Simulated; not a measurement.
Computed results, one entry a study.

### Simulated STM of Co monolayer on Ta(110), started antiferromagnetic

The cell holds 10 atoms: 8 Ta and 2 Co. Cell: a = 4.681 Å, b = 3.310 Å, c = 25.999 Å, α = 90.0°, β = 90.0°, γ = 90.0°. Vacuum lies along c.

```
Ta Co
1.0
     4.68105    0.00000    0.00000
     0.00000    3.31000    0.00000
     0.00000    0.00000   25.99862
Ta Co
8 2
Direct
  0.00000 0.00000 0.32694
  0.50000 0.50000 0.32694
  0.00000 0.50000 0.41697
  0.50000 0.00000 0.41697
  0.00000 0.00000 0.50662
  0.50000 0.50000 0.50662
  0.00000 0.50000 0.59812
  0.50000 0.00000 0.59812
  0.00000 0.00000 0.66733
  0.50000 0.50000 0.66733
```

* method: plane-wave DFT, PBE, built-in PAW; Tersoff-Hamann images (and 1 further level or step)
* program: unnamed code
* settings of one run: cutoff 420 eV, 14×18×1 k-mesh, Fermi-Dirac occupations, smearing width 0.05 eV, collinear spin, surface Co monolayer on Ta(110), started antiferromagnetic, biases (-0.2, -0.7, -1.5, 0.2, 0.7, 1.5) V, heights (3.5) Å, starting moments 0 0 0 0 0 0 0 0 3 -3 μB
* cost: 4 runs, 11 min in all on 4 threads of Intel Xeon Platinum 8488C (Sapphire Rapids), shared host (the runs of this entry)
* notes: In doubt: warnings of the run leave room for a lower electronic state, so energies may not be the lowest and differences between runs may mislead. The run is spin-polarised, with a total moment of 0.00 μB a cell (absolute 2.98). The program’s warnings: other magnetic order, published levels not confirmed and xc potential rough in thin density. The in-plane cell was held at the value typed in, not relaxed. Spin-orbit coupling is left out, which matters for the bands of elements this heavy. The program flags that a lower electronic or magnetic state may exist in some of these runs, so differences between them are in doubt.
* work function: 4.03 eV
* filled states, sample bias -0.2 V, setpoint the mean density at 3.5 Å: corrugation 0.040 Å, highest over Co
* filled states, sample bias -0.7 V, setpoint the mean density at 3.5 Å: corrugation 0.017 Å, highest over Co
* filled states, sample bias -1.5 V, setpoint the mean density at 3.5 Å: corrugation 0.015 Å, highest over Co
* empty states, sample bias +0.2 V, setpoint the mean density at 3.5 Å: corrugation 0.056 Å, highest over Co
* empty states, sample bias +0.7 V, setpoint the mean density at 3.5 Å: corrugation 0.031 Å, highest over Co
* empty states, sample bias +1.5 V, setpoint the mean density at 3.5 Å: corrugation 0.036 Å, highest over Co

The bright spots lie over Co in the filled states and over Co in the empty states, with corrugations from 0.015 to 0.056 Å. Between 3 and 5 Å the density falls as exp(−2κz) with κ from 0.97 to 1.17 Å⁻¹, so the current drops by a factor of 7.0 to 10 per ångström.

[Logs are printed without paths, hosts, clocks, repeated set-up lines and the standing remarks that a program may print on its own settings, such as how far it seeks lower states.]

[Hosts, paths, dates, database ids (printed as entryN), source tags and the programs' standing remarks are cut or masked in the printed files.]
